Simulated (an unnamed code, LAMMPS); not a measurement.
# A frame of liquid Al from 1400 K, run at 300 K (94 atoms) in motion

Wanted: a short trajectory of a frame of liquid Al from 1400 K, run at 300 K (94 atoms) with its pair distributions.

Program: the unnamed code. Level of theory: Kohn-Sham DFT, PBE, PAW (set soft_2), plane waves. Results are calculated unless marked as measured.

**1. The starting structure**

The cell holds 94 atoms: 94 Al. Its edges and angles: a = 12.225 Å, b = 12.225 Å, c = 12.225 Å, α = 90.0°, β = 90.0°, γ = 90.0°. 94 atoms (94 Al) placed at random at 2.39 g/cm³, melted at 1400 K for 10 ps at fixed volume with the Finnis-Sinclair Al potential (Mendelev, file Al_mm.eam.fs of the LAMMPS distribution). Snapshot at the end of a hold of 10 ps at 1400 K and zero pressure.

What the set-up can't give: The starting topology of bonds comes from the classical model. The cell was made at 1400 K but the dynamics is set to 300 K: the trajectory isn't one at 1400 K.

**2. How the cell was made**

A classical potential supplies the starting structure, since it reaches far longer times than DFT.

This step: classical MD, Finnis-Sinclair Al potential (Mendelev, file Al_mm.eam.fs of the LAMMPS distribution) (LAMMPS 22 Jul 2025 - Update 4).

The input, in.lmp:

```
# melt-quench of Al94
units metal
atom_style atomic
boundary p p p
region box block 0 12.0819 0 12.0819 0 12.0819
create_box 1 box
mass 1 26.9815   # Al
create_atoms 1 random 94 831201 NULL overlap 1.91 maxtry 2000
pair_style eam/fs
pair_coeff * * Al_mm.eam.fs Al
neigh_modify delay 0 every 1 check yes
thermo_style custom step time temp pe press density
thermo_modify norm yes
timestep 0.002
thermo 100
min_style cg
minimize 1e-4 1e-4 200 2000
reset_timestep 0
velocity all create 1400 831202 mom yes dist gaussian
fix lim all nve/limit 0.05
fix lan all langevin 1400 1400 0.2 831203 zero yes
thermo 500
run 1000 post no
unfix lim
unfix lan
thermo 833
fix md all nvt temp 1400 1400 0.2
run 5000 post no
unfix md
compute msd all msd com yes
thermo 1250
fix md all npt temp 1400 1400 0.2 iso 0 0 2
run 5000 post no
print "== T1400: mean square displacement over the hold $(c_msd[4]:%.2f) A^2"
unfix md
uncompute msd
write_dump all custom T1400.dump id type xs ys zs modify sort id
```

Run with:

```console
$ lmp -in in.lmp -log none -nocite
```

Numbers of over 12 decimals in the logs are rounded to 6 here.

Log:

```text
LAMMPS (22 Jul 2025 - Update 4)
Created orthogonal box = (0 0 0) to (12.0819 12.0819 12.0819)
Created 94 atoms
   Step          Time           Temp          PotEng         Press         Density
         0   0              0             -2.1329101      251399.61      2.3880199
        49   0.098          0             -3.2700081     -36456.528      2.3880199
Minimization stats:
  Stopping criterion = energy tolerance
  Energy initial, next-to-last, final =
     -2.13291013844874  -3.26968880780931  -3.27000808700525
  Force two-norm initial, final = 60.075522 0.35365012
[... 13 lines left out ...]
      5831   11.662         1294.713      -3.0929212      18662.883      2.3880199
[... 1 line left out ...]
   Step          Time           Temp          PotEng         Press         Density
[... 2 lines left out ...]
      7500   15             1397.9237     -3.0915107      9843.1515      2.3361081
      8750   17.5           1664.0655     -3.0357501      6105.3297      2.2483581
     10000   20             1550.6003     -3.1016801     -9143.1313      2.3033177
     11000   22             1419.9992     -3.0650131      4408.0869      2.3052396
== T1400: mean square displacement over the hold 67.34 A^2
```

**3. Dynamics started at 300 K**

A Langevin thermostat couples each atom to a heat bath, at the price of damped dynamics. The time step is 2.0 fs.

The input, input.yaml:

```yaml
crystal:
  lattice:
    - [12.22482, 0.0, 0.0]
    - [0.0, 12.22482, 0.0]
    - [0.0, 0.0, 12.22482]
  atoms:
    - { symbol: Al, position: [0.69761, 0.59126, 0.65696] }
    - { symbol: Al, position: [0.96452, 0.88337, 0.55777] }
    - { symbol: Al, position: [0.48314, 0.76529, 0.73816] }
    - { symbol: Al, position: [0.36415, 0.82463, 0.52312] }
    - { symbol: Al, position: [0.31911, 0.74129, 0.87691] }
    - { symbol: Al, position: [0.21374, 0.14881, 0.70013] }
    - { symbol: Al, position: [0.45699, 0.38583, 0.6126] }
    - { symbol: Al, position: [0.4153, 0.34677, 0.80025] }
    - { symbol: Al, position: [0.70392, 0.40308, 0.76981] }
    - { symbol: Al, position: [0.19157, 0.26178, 0.94324] }
    - { symbol: Al, position: [0.0144, 0.22677, 0.01807] }
    - { symbol: Al, position: [0.78405, 0.80767, 0.62077] }
    - { symbol: Al, position: [0.34208, 0.62324, 0.46506] }
    - { symbol: Al, position: [0.62998, 0.2961, 0.9498] }
    - { symbol: Al, position: [0.84263, 0.62043, 0.80977] }
    - { symbol: Al, position: [0.8129, 0.61932, 0.45669] }
    - { symbol: Al, position: [0.19976, 0.33717, 0.74855] }
    - { symbol: Al, position: [0.54465, 0.12127, 0.95744] }
    - { symbol: Al, position: [0.4782, 0.97668, 0.14911] }
    - { symbol: Al, position: [0.94907, 0.02494, 0.11805] }
    - { symbol: Al, position: [0.60411, 0.54175, 0.91833] }
    - { symbol: Al, position: [0.36411, 0.58191, 0.66563] }
    - { symbol: Al, position: [0.01064, 0.51131, 0.92197] }
    - { symbol: Al, position: [0.15231, 0.29065, 0.19476] }
    - { symbol: Al, position: [0.77227, 0.23055, 0.81689] }
    - { symbol: Al, position: [0.44612, 0.4055, 0.1446] }
    - { symbol: Al, position: [0.29638, 0.49721, 0.89735] }
    - { symbol: Al, position: [0.93366, 0.20652, 0.25375] }
    - { symbol: Al, position: [0.86644, 0.07804, 0.6128] }
    - { symbol: Al, position: [0.80878, 0.39364, 0.30389] }
    - { symbol: Al, position: [0.97446, 0.60094, 0.32122] }
    - { symbol: Al, position: [0.66156, 0.48206, 0.1363] }
    - { symbol: Al, position: [0.61096, 0.9796, 0.76486] }
    - { symbol: Al, position: [0.75957, 0.65108, 0.25389] }
    - { symbol: Al, position: [0.53789, 0.2832, 0.40881] }
    - { symbol: Al, position: [0.76402, 0.9762, 0.47915] }
    - { symbol: Al, position: [0.97734, 0.43889, 0.13661] }
    - { symbol: Al, position: [0.73861, 0.07803, 0.99912] }
    - { symbol: Al, position: [0.18846, 0.47918, 0.30903] }
    - { symbol: Al, position: [0.34158, 0.17536, 0.28625] }
    - { symbol: Al, position: [0.99251, 0.37764, 0.41435] }
    - { symbol: Al, position: [0.31195, 0.24986, 0.54407] }
    - { symbol: Al, position: [0.56606, 0.65128, 0.53898] }
    - { symbol: Al, position: [0.90909, 0.81886, 0.26084] }
    - { symbol: Al, position: [0.1821, 0.98542, 0.52588] }
    - { symbol: Al, position: [0.37884, 0.05118, 0.56891] }
    - { symbol: Al, position: [0.03095, 0.66721, 0.13113] }
    - { symbol: Al, position: [0.8031, 0.96294, 0.8069] }
    - { symbol: Al, position: [0.09682, 0.87109, 0.16304] }
    - { symbol: Al, position: [0.38461, 0.20532, 0.06437] }
    - { symbol: Al, position: [0.77514, 0.39482, 0.52643] }
    - { symbol: Al, position: [0.44537, 0.13788, 0.75222] }
    - { symbol: Al, position: [0.56208, 0.91477, 0.58049] }
    - { symbol: Al, position: [0.18498, 0.70516, 0.26066] }
    - { symbol: Al, position: [0.04351, 0.42371, 0.62727] }
    - { symbol: Al, position: [0.84224, 0.37582, 0.98618] }
    - { symbol: Al, position: [0.40445, 0.42315, 0.37022] }
    - { symbol: Al, position: [0.92721, 0.61698, 0.596] }
    - { symbol: Al, position: [0.05556, 0.19194, 0.57116] }
    - { symbol: Al, position: [0.58602, 0.68848, 0.07769] }
    - { symbol: Al, position: [0.9007, 0.84582, 0.98149] }
    - { symbol: Al, position: [0.14585, 0.63154, 0.84256] }
    - { symbol: Al, position: [0.17085, 0.08141, 0.13766] }
    - { symbol: Al, position: [0.62977, 0.51429, 0.36938] }
    - { symbol: Al, position: [0.98601, 0.3023, 0.80224] }
    - { symbol: Al, position: [0.11229, 0.60711, 0.48536] }
    - { symbol: Al, position: [0.20621, 0.49748, 0.08277] }
    - { symbol: Al, position: [0.60761, 0.83162, 0.90852] }
    - { symbol: Al, position: [0.01904, 0.95933, 0.35511] }
    - { symbol: Al, position: [0.46585, 0.82888, 0.03488] }
    - { symbol: Al, position: [0.52851, 0.02882, 0.36328] }
    - { symbol: Al, position: [0.29002, 0.94274, 0.72907] }
    - { symbol: Al, position: [0.5436, 0.17797, 0.18527] }
    - { symbol: Al, position: [0.52464, 0.66836, 0.28475] }
    - { symbol: Al, position: [0.01262, 0.7943, 0.78705] }
    - { symbol: Al, position: [0.16257, 0.79225, 0.42332] }
    - { symbol: Al, position: [0.73414, 0.06186, 0.28617] }
    - { symbol: Al, position: [0.69252, 0.85016, 0.14073] }
    [... 10 atom lines left out ...]
    - { symbol: Al, position: [0.37102, 0.59933, 0.20278] }
    - { symbol: Al, position: [0.62437, 0.82656, 0.38374] }
    - { symbol: Al, position: [0.76837, 0.24875, 0.18308] }
    - { symbol: Al, position: [0.8593, 0.61169, 0.04412] }
    - { symbol: Al, position: [0.6578, 0.19806, 0.61683] }
    - { symbol: Al, position: [0.05954, 0.00951, 0.71246] }
kpoints:
  mp_grid: { grid: [1, 1, 1] }
hamiltonian:
  xc: pbe
scf:
  occupations: { method: fermi_dirac, width: 0.1 }
output:
  forces: true
md:
  timestep: 2.0
  n_steps: 42
  ensemble: nvt_langevin
  temperature: 300
  initial_velocities: maxwell_boltzmann
  seed: 4084
```

Run with:

```console
$ dft run input.yaml --threads 8 --pin off --max-ram 15872MiB --backend cpu --events-out ev --progress --plain --runs-dir out
```

Log:

```text
Warning: md: disabling space-group detection — thermal motion breaks the input geometry's symmetry, so no spatial operation reduces the k-mesh or symmetrises the density; time reversal is kept, so that k and −k are solved as one point where they differ and the mesh holds both, and exact exchange and, on two spinor components, a DFT+U term hold to it where the run has them: [...]
Engine: dft, aarch64-unknown-linux-gnu
Pseudopotentials: kind: paw
Pseudopotential: Al, paw, valence charge 3, recommended cutoff 420 eV (normal), Al.paw
Functional definition: PBE
  parameter kappa = 0.804
  parameter beta = 0.066725
  exchange = pbe_x(kappa = kappa, mu = beta*pi^2/3)
  correlation = pbe_c(beta = beta)
Crystal: 94 atoms, lattice volume = 1826.953 Å³
Basis set: ecut = 420 eV, 35729 PW (Γ), exchange–correlation on 180×180×180 points (8 copies of the dense FFT grid, shifted against one another)
Bands: 235, of which v1, the nominal top of the filled ones, is band 141 counted from 1 (140 counted from 0)
Symmetry: 1 space group operations
k-points: 1
Non-local potential: Al, projectors of the file, l = 0: 2, l = 1: 2, l = 2: 1
PAW form: soft (Blöchl's): semilocal exchange-correlation on the pseudo side does not see the compensation charge
PAW one-centre angular grid: Al, 110 points (default); XC on 64 Gauss nodes
Initial density: superposition of atomic densities (neutral atoms: chi_scale 0, normalization atom), corrected by the library's trained network
Initial wavefunctions: pseudopotential atomic-orbital guess
Functional: x = pbe(κ = 0.804, μ = 0.219515), c = pbe(β = 0.066725)
SCF iter   1: F=—  HF=-50484.340586 eV  |F-HF|=—  |Δ(HF+E_count)|=         —  Δρ=3.45e-3  dr2=1.51e0  ethr=1.77e-3  ⟨swp⟩=7.0  Hψ=1154  notcnv=0  defer=11
preconditioner: auto → Kerker (q_TF=auto, 1.998 Å⁻¹)  [metal: Δε(μ)=0.037 eV  Ē_g=6.022 eV  σ=0.100 eV  W_gap=0.09  n_scr=250 (ndim 8)  ℏωp=14.6 eV  f_vac=0.000  D(μ)=52.33/eV (n_scr^D=364)]
SCF iter   2: F=—  HF=-50484.218677 eV  |F-HF|=—  |Δ(HF+E_count)|=   1.22e-1  Δρ=1.95e-3  dr2=3.51e-1  ethr=5.36e-4  ⟨swp⟩=1.0  Hψ=271  notcnv=0  defer=14
SCF iter   3: F=—  HF=-50484.170942 eV  |F-HF|=—  |Δ(HF+E_count)|=   4.77e-2  Δρ=3.72e-4  dr2=4.98e-3  ethr=1.24e-4  ⟨swp⟩=2.0  Hψ=290  notcnv=0  defer=14
SCF iter   4: F=—  HF=-50484.170232 eV  |F-HF|=—  |Δ(HF+E_count)|=   7.09e-4  Δρ=9.88e-5  dr2=4.92e-4  ethr=1.77e-6  ⟨swp⟩=3.0  Hψ=366  notcnv=0  defer=14
SCF iter   5: F=—  HF=-50484.170231 eV  |F-HF|=—  |Δ(HF+E_count)|=   1.57e-6  Δρ=2.80e-5  dr2=3.51e-5  ethr=1.75e-7  ⟨swp⟩=1.0  Hψ=212  notcnv=0  defer=14
SCF iter   6: F=—  HF=-50484.170616 eV  |F-HF|=—  |Δ(HF+E_count)|=   3.85e-4  Δρ=8.44e-6  dr2=5.33e-6  ethr=1.24e-8  ⟨swp⟩=3.0  Hψ=418  notcnv=0  defer=14
SCF iter   7: F=—  HF=-50484.170616 eV  |F-HF|=—  |Δ(HF+E_count)|=   2.17e-7  Δρ=2.44e-6  dr2=3.81e-7  ethr=1.89e-9  ⟨swp⟩=1.0  Hψ=212  notcnv=0  defer=14
SCF iter   8: F=-50484.170616 eV  HF=-50484.170616 eV  |F-HF|=1.39e-8  |Δ(HF+E_count)|=   1.73e-8  Δρ=6.99e-7  dr2=2.91e-8  ethr=3.33e-11  ⟨swp⟩=3.0  Hψ=535  notcnv=0
SCF 1 converged in 8 iterations: F = -50484.170616 eV  dr2 = 2.91e-8
  greatest PAW one-centre occupation: 0.506 electrons in one spin orbital (limit 2), on the Al atom at site 69 (counted from 0), in its partial waves of l = 0
md step     0: t =     0.00 fs  T =   296.8 K  F+E_penalty+E_count = -50484.17061594 eV  E_kin = 3.606354 eV  (8 SCF iters)
[...]
md step     1: t =     2.00 fs  T =   317.8 K  F+E_penalty+E_count = -50484.39514382 eV  E_kin = 3.861388 eV  (6 SCF iters)
[...]
md step     2: t =     4.00 fs  T =   374.1 K  F+E_penalty+E_count = -50484.95098683 eV  E_kin = 4.545140 eV  (6 SCF iters)
md step     3: t =     6.00 fs  T =   439.3 K  F+E_penalty+E_count = -50485.79340029 eV  E_kin = 5.337889 eV  (6 SCF iters)
md step     4: t =     8.00 fs  T =   505.8 K  F+E_penalty+E_count = -50486.81214921 eV  E_kin = 6.145681 eV  (6 SCF iters)
md step     5: t =    10.00 fs  T =   593.3 K  F+E_penalty+E_count = -50487.92644788 eV  E_kin = 7.208879 eV  (5 SCF iters)
md step     6: t =    12.00 fs  T =   682.2 K  F+E_penalty+E_count = -50489.06529979 eV  E_kin = 8.288774 eV  (5 SCF iters)
md step     7: t =    14.00 fs  T =   762.7 K  F+E_penalty+E_count = -50490.16881704 eV  E_kin = 9.267298 eV  (5 SCF iters)
md step     8: t =    16.00 fs  T =   837.6 K  F+E_penalty+E_count = -50491.18858409 eV  E_kin = 10.177171 eV  (5 SCF iters)
md step     9: t =    18.00 fs  T =   865.0 K  F+E_penalty+E_count = -50492.07465130 eV  E_kin = 10.509757 eV  (5 SCF iters)
md step    10: t =    20.00 fs  T =   893.1 K  F+E_penalty+E_count = -50492.81651334 eV  E_kin = 10.852158 eV  (6 SCF iters)
md step    11: t =    22.00 fs  T =   907.5 K  F+E_penalty+E_count = -50493.40357434 eV  E_kin = 11.025944 eV  (5 SCF iters)
md step    12: t =    24.00 fs  T =   907.4 K  F+E_penalty+E_count = -50493.84060519 eV  E_kin = 11.025530 eV  (5 SCF iters)
md step    13: t =    26.00 fs  T =   906.3 K  F+E_penalty+E_count = -50494.16717833 eV  E_kin = 11.012011 eV  (5 SCF iters)
md step    14: t =    28.00 fs  T =   910.0 K  F+E_penalty+E_count = -50494.40334931 eV  E_kin = 11.056457 eV  (5 SCF iters)
md step    15: t =    30.00 fs  T =   904.8 K  F+E_penalty+E_count = -50494.54900908 eV  E_kin = 10.993881 eV  (5 SCF iters)
md step    16: t =    32.00 fs  T =   892.2 K  F+E_penalty+E_count = -50494.63899751 eV  E_kin = 10.840927 eV  (5 SCF iters)
md step    17: t =    34.00 fs  T =   860.4 K  F+E_penalty+E_count = -50494.69749833 eV  E_kin = 10.454091 eV  (4 SCF iters)
md step    18: t =    36.00 fs  T =   837.0 K  F+E_penalty+E_count = -50494.73418730 eV  E_kin = 10.169757 eV  (5 SCF iters)
md step    19: t =    38.00 fs  T =   820.3 K  F+E_penalty+E_count = -50494.76538345 eV  E_kin = 9.966658 eV  (5 SCF iters)
md step    20: t =    40.00 fs  T =   792.5 K  F+E_penalty+E_count = -50494.78877278 eV  E_kin = 9.629022 eV  (6 SCF iters)
md step    21: t =    42.00 fs  T =   766.1 K  F+E_penalty+E_count = -50494.80894350 eV  E_kin = 9.308273 eV  (5 SCF iters)
md step    22: t =    44.00 fs  T =   751.7 K  F+E_penalty+E_count = -50494.83690189 eV  E_kin = 9.133554 eV  (5 SCF iters)
md step    23: t =    46.00 fs  T =   730.9 K  F+E_penalty+E_count = -50494.87187035 eV  E_kin = 8.880773 eV  (4 SCF iters)
[...]
md step    35: t =    70.00 fs  T =   606.9 K  F+E_penalty+E_count = -50495.72123028 eV  E_kin = 7.374000 eV  (4 SCF iters)
md step    36: t =    72.00 fs  T =   597.6 K  F+E_penalty+E_count = -50495.92487907 eV  E_kin = 7.261698 eV  (4 SCF iters)
md step    37: t =    74.00 fs  T =   598.1 K  F+E_penalty+E_count = -50496.13104274 eV  E_kin = 7.267454 eV  (4 SCF iters)
md step    38: t =    76.00 fs  T =   585.7 K  F+E_penalty+E_count = -50496.33351277 eV  E_kin = 7.116759 eV  (5 SCF iters)
md step    39: t =    78.00 fs  T =   580.9 K  F+E_penalty+E_count = -50496.53376837 eV  E_kin = 7.058471 eV  (4 SCF iters)
md step    40: t =    80.00 fs  T =   583.5 K  F+E_penalty+E_count = -50496.74115770 eV  E_kin = 7.089724 eV  (6 SCF iters)
md step    41: t =    82.00 fs  T =   580.7 K  F+E_penalty+E_count = -50496.95480692 eV  E_kin = 7.055646 eV  (5 SCF iters)
[...]
md step    42: t =    84.00 fs  T =   570.3 K  F+E_penalty+E_count = -50497.16617998 eV  E_kin = 6.929566 eV  (6 SCF iters)
SCF converged after 6 iterations
Free energy (F): -50497.166180 eV
Harris-Foulkes:  -50497.166180 eV  (|F-HF|=1.01e-8)
Internal energy: -50495.617741 eV  (E = F + TS)
E sigma→0 (E₀):  -50496.391961 eV
Entropy (-TS):   -1.548439 eV (-16.473 meV/atom)
Fermi energy:    6.030282 eV
--- Per-component energies (eV) ---
  E_band       = 615.743693
  E_kinetic    = 2017.536191
  E_local      = 234.169510  (includes V_loc(G=0)·N_el)
  E_nonlocal   = 997.795753
  E_hartree    = 170.688777
  E_xc         = -3667.029433
  E_vxc        = -2630.743714  (∫ρ·V_xc dr)
  E_paw        = -43929.005582  (= ΣΔE_a)
  E_vpaw       = -344.390968  (= ΣTr[D̂ρ^β])
  E_aug_tail   = -0.000193  (compensation charges beyond the density's cutoff)
  E_ewald      = -6319.772765
  E_smearing   = -1.548439  (= −TS)
  E_closure    = 0.000000  (closes the sum)
  Σ components = -50497.166180   (vs F -50497.166180, Δ=0.00e0)
--- Forces (eV/Å), atoms counted from 1 ---
  atom   1  Al    -0.64480055    -0.10566526     0.90975252
  atom   2  Al     0.25867039     0.15828346    -0.03995753
  atom   3  Al     0.11099352    -0.31897948     0.07008007
  atom   4  Al    -0.25954086     0.74845869     0.08543114
  atom   5  Al    -0.25090477    -0.53146369    -0.02019399
  atom   6  Al    -1.04411572     0.31422432    -0.21670769
  atom   7  Al    -0.12745981     0.83553348     0.55223215
  atom   8  Al    -0.16806566     0.77310119    -0.04573679
  atom   9  Al    -0.01076556     0.18732290    -0.14751308
  atom  10  Al    -0.34881912     0.16232295    -0.15626257
  atom  11  Al     0.25129122     0.12427535    -0.69337446
  atom  12  Al     0.03111862     0.34001576    -0.00060680
  atom  13  Al    -0.26192351    -0.57890540    -0.30428860
  atom  14  Al     0.32720998    -0.62771511    -0.17573587
[...]
atom  93  Al     0.59230332    -0.68350858     0.16638473
  atom  94  Al     0.51013838    -0.37364308    -0.33741599
  max |Σ_I F_I| component: 2.13e-5 eV/Å
--- MD trajectory: 42 steps, t = 0.0 → 84.0 fs ---
  final state: T = 570.3 K   F+E_penalty+E_count = -50497.16617998 eV   E_kin = 6.929566 eV
```

Run time: 2.1 min. Hardware: 8 threads of Arm Neoverse V2, shared host; peak memory 1.8 GiB.

The column dr2 measures how far the density is from self-consistency, as an energy; F and HF (Harris–Foulkes) agree once it is small.

The program notes that it switched symmetry off.

Rows from the run:

| time (fs) | T (K) | potential (meV/atom) |
| --- | --- | --- |
| 0.0 | 297 | 0.0 |
| 6.0 | 439 | -17.3 |
| 12.0 | 682 | -52.1 |
| 16.0 | 838 | -74.7 |
| 22.0 | 907 | -98.2 |
| 28.0 | 910 | -108.9 |
| 34.0 | 860 | -112.0 |
| 40.0 | 792 | -113.0 |
| 44.0 | 752 | -113.5 |
| 50.0 | 675 | -114.6 |
| 56.0 | 656 | -115.6 |
| 62.0 | 623 | -116.8 |
| 68.0 | 616 | -120.8 |
| 72.0 | 598 | -125.0 |
| 78.0 | 581 | -131.5 |
| 84.0 | 570 | -138.3 |

Mean square displacement from the first frame to the last: Al 0.21 Å².

The mean square displacement, Al by time lag:

| time lag (fs) | mean square displacement, Al (Å²) |
| --- | --- |
| 2.0 | 2.5e-4 |
| 4.0 | 0.00102 |
| 6.0 | 0.00229 |
| 8.0 | 0.00408 |
| 10.0 | 0.00638 |
| 12.0 | 0.00917 |
| 14.0 | 0.0124 |
| 16.0 | 0.0162 |
| 18.0 | 0.0204 |
| 20.0 | 0.0249 |
| 22.0 | 0.0299 |
| 24.0 | 0.0352 |
| 26.0 | 0.0408 |
| 28.0 | 0.0467 |
| 30.0 | 0.0529 |
| 32.0 | 0.0593 |
| 34.0 | 0.0658 |
| 36.0 | 0.0725 |
| 38.0 | 0.0793 |
| 40.0 | 0.0862 |
| 42.0 | 0.0932 |

Over the second half of 84 fs the temperature averages 638 K, falling from about 727 to 580 K (means over the first and last quarter of that half). The atoms reach a mean square displacement of 0.21 Å² at the end; the farthest move is 0.99 Å. The mean temperature of 638 K lies well off the 300 K of the input, so the thermostat hasn't yet brought the run to equilibrium. The count of bonds goes from 508 in the first frame to 514 in the last, by one set of cutoffs: 36 pairs passed out of them and 42 came within. The run spans 0.08 ps, too short for its means to be equilibrium values.

(Continued in part 2 of 3.)

[Logs are printed without paths, hosts, clocks, repeated set-up lines and the standing remarks that a program may print on its own settings, such as how far it seeks lower states.]

[Hosts, paths, dates, database ids (printed as entryN), source tags and the programs' standing remarks are cut or masked in the printed files.]
